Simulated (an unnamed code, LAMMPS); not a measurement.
**A faulty run on ionic liquid EMIM+ methanesulfonate with Li salt at 450 K (144 atoms)**

Program: the unnamed code. The cell: 36 C, 10 N, 73 H, 6 S, 18 O and 1 Li.

input.yaml reads:

```yaml
crystal:
  lattice:
    - [11.44905, 0.0, 0.0]
    - [0.0, 11.44905, 0.0]
    - [0.0, 0.0, 11.44905]
  atoms:
    - { symbol: C, position: [0.49184, 0.31417, 0.40602] }
    - { symbol: C, position: [0.56611, 0.25992, 0.50258] }
    - { symbol: "N", position: [0.60476, 0.14506, 0.46843] }
    - { symbol: C, position: [0.69412, 0.11459, 0.38925] }
    - { symbol: C, position: [0.68815, 0.99272, 0.38593] }
    - { symbol: "N", position: [0.60687, 0.96418, 0.46765] }
    - { symbol: C, position: [0.57382, 0.84918, 0.48484] }
    - { symbol: C, position: [0.56783, 0.05125, 0.52735] }
    - { symbol: H, position: [0.54891, 0.33816, 0.32882] }
    - { symbol: H, position: [0.41745, 0.25721, 0.38235] }
    - { symbol: H, position: [0.45428, 0.3886, 0.44179] }
    - { symbol: H, position: [0.51964, 0.26227, 0.58428] }
    - { symbol: H, position: [0.65119, 0.30045, 0.5158] }
    - { symbol: H, position: [0.74171, 0.17326, 0.33125] }
    - { symbol: H, position: [0.73429, 0.92398, 0.33886] }
    - { symbol: H, position: [0.63932, 0.79569, 0.52552] }
    - { symbol: H, position: [0.49534, 0.84439, 0.53504] }
    - { symbol: H, position: [0.55124, 0.8184, 0.39147] }
    [... 120 atom lines left out ...]
    - { symbol: O, position: [0.60819, 0.58491, 0.6516] }
    - { symbol: O, position: [0.43511, 0.46759, 0.67752] }
    - { symbol: H, position: [0.46957, 0.75315, 0.72976] }
    - { symbol: H, position: [0.48307, 0.64256, 0.84998] }
    - { symbol: H, position: [0.35107, 0.65038, 0.77021] }
    - { symbol: Li, position: [0.24006, 0.12158, 0.0558] }
kpoints:
  mp_grid: { grid: [1, 1, 1] }
hamiltonian:
  xc: pbe
  dispersion: d4
scf:
  occupations: { method: fermi_dirac, width: 0.05 }
  eigensolver: { kind: { support_functions: { accuracy: medium, radius: 1.5 } } }
  max_iter: 60
output:
  forces: true
```

The run is started by

```console
$ dft run input.yaml --threads 8 --pin off --max-ram 15872MiB --backend cpu --events-out ev --progress --plain --runs-dir out
```

The log of the run:

```text
Warning: scf.eigensolver.kind.support_functions: disabling space-group detection — the functions' gradient is summed over unrotated k-points, so no spatial operation reduces the k-mesh or symmetrises the density; time reversal is kept, so that k and −k are solved as one point where they differ and the mesh holds both, and exact exchange and, on two spinor components, a DFT+U term hold to it where the run has them: [...]
Warning: basis.ecutwfc = 464 eV, auto-derived: no grid that the accuracy of the support functions lays serves the files at the lower one that their records recommend; a deck with other species or settings can derive another value
settings of this run that can trade accuracy for cost: scf.eigensolver.kind.support_functions [...]
Engine: dft, aarch64-unknown-linux-gnu
Pseudopotentials: kind: paw
Pseudopotential: C, paw, valence charge 4, recommended cutoff 420 eV (normal), C.paw
Pseudopotential: N, paw, valence charge 5, recommended cutoff 420 eV (normal), N.paw
Pseudopotential: H, paw, valence charge 1, recommended cutoff 420 eV (normal), H.paw
Pseudopotential: S, paw, valence charge 6, recommended cutoff 420 eV (normal), S.paw
Pseudopotential: O, paw, valence charge 6, recommended cutoff 420 eV (normal), O.paw
Pseudopotential: Li, paw, valence charge 3, recommended cutoff 420 eV (normal), Li.paw
[... 5 lines on functional and potentials left out ...]
Error: SCF: the radius of support functions is under 3.26 Å, the least for these sites at the functions' level (scf.eigensolver.kind.support_functions.accuracy). Use scf.eigensolver.kind: auto, or type scf.eigensolver.kind.support_functions.radius at least as long, [...]
```

Wall time 6.4 s (8 threads of Arm Neoverse V1, shared host); peak memory 0.41 GiB.

Q: Name the fault and the fix.

A radius far too short: support_functions.accuracy = "medium" and support_functions.radius = 1.5.

The fix is to leave the radius at the level's default.

The run ended with an error.

[Logs are printed without paths, hosts, clocks, repeated set-up lines and the standing remarks that a program may print on its own settings, such as how far it seeks lower states.]

[Hosts, paths, dates, database ids (printed as entryN), source tags and the programs' standing remarks are cut or masked in the printed files.]
